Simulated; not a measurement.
## K on Pt(100): change of the work function: cost of one run

Plane-wave DFT, PBE, built-in PAW. The cell holds 37 atoms.

Contents of input.yaml:

```yaml
crystal:
  lattice:
    - [8.3155757469, 0.0, 0.0]
    - [0.0, 8.3155757469, 0.0]
    - [0.0, 0.0, 26.897694992]
  atoms:
    - { symbol: Pt, position: [0.1666666667, 0.1666666667, 0.334601162] }
    - { symbol: Pt, position: [0.0, 0.0, 0.4074698595] }
    - { symbol: Pt, position: [0.1666666667, 0.1666666667, 0.4817837532] }
[... 28 atom lines left out ...]
    - { symbol: Pt, position: [0.6666666667, 0.3333333333, 0.5549332709] }
    - { symbol: Pt, position: [0.8333333333, 0.8333333333, 0.334601162] }
    - { symbol: Pt, position: [0.6666666667, 0.6666666667, 0.4074698595] }
    - { symbol: Pt, position: [0.8333333333, 0.8333333333, 0.4817837532] }
    - { symbol: Pt, position: [0.6666666667, 0.6666666667, 0.5549332709] }
    - { symbol: K, position: [0.1666666667, 0.1666666667, 0.665398838] }
kpoints:
  mp_grid: { grid: [4, 4, 1] }
hamiltonian:
  xc: pbe
scf:
  occupations: { method: fermi_dirac, width: 0.1 }
  convergence: { dr2_threshold: 1.0e-08 }
efield:
  axis: 3
  dipole_correction: true
  ramp_position: 0.97
  ramp_width: 0.06
relax:
  f_tol: 0.02
  max_steps: 60
  constraints:
    - { sites: [0, 1, 4, 5, 8, 9, 12, 13, 16, 17, 20, 21, 24, 25, 28, 29, 32, 33] }
output:
  bader: true
  write_potential: true
  write_density: true
  volumetric_format: npy
```

On the command line:

```
dft run input.yaml --threads 4 --pin off --max-ram 12288MiB --backend cpu --events-out ev --progress --plain --runs-dir out
```

The cutoff in use is 420 eV. For reference, a run of the same kind (17 atoms, 10 k-points, 179 bands and 16,173 plane waves; 57 SCF cycles) took 4.8 min and 3.6 GiB on the same hardware.

Q: Estimate wall time and peak memory on 4 threads of Arm Neoverse V1, shared host.

A cutoff of 420 eV is a sphere of radius 10.5 Å⁻¹, so a cell of 1860 Å³ holds about V·G³/6π² = 36,349 plane waves. At two electrons a band, the 657 electrons need 329 bands, and 66 more are carried. Symmetry cuts the 4×4×1 mesh from 16 to 6 points. The run has 6 k-points, 395 bands and 36,281 plane waves. Taking the work of a cycle as k-points × spins × bands × plane waves, that is 3 times the reference, or 14 min at the reference's 57 cycles. The run needed 45 SCF cycles over 4 ionic steps, which makes it about 11 min. One copy of the wavefunctions takes 1.3 GiB at 16 bytes a coefficient, against 0.43 GiB in the reference; grids, projectors and work arrays come on top. Measured: about 16 min, with a peak of 9.3 GiB. The run took longer than the estimate, which leaves out the steps that grow as the square of the band count.

[Logs are printed without paths, hosts, clocks, repeated set-up lines and the standing remarks that a program may print on its own settings, such as how far it seeks lower states.]

[Hosts, paths, dates, database ids (printed as entryN), source tags and the programs' standing remarks are cut or masked in the printed files.]

[Maps of the electrostatic potential energy from the program leave out the sawtooth potential of an applied field or a dipole correction, so their vacuum need not be flat; planar profiles and work functions include it.]
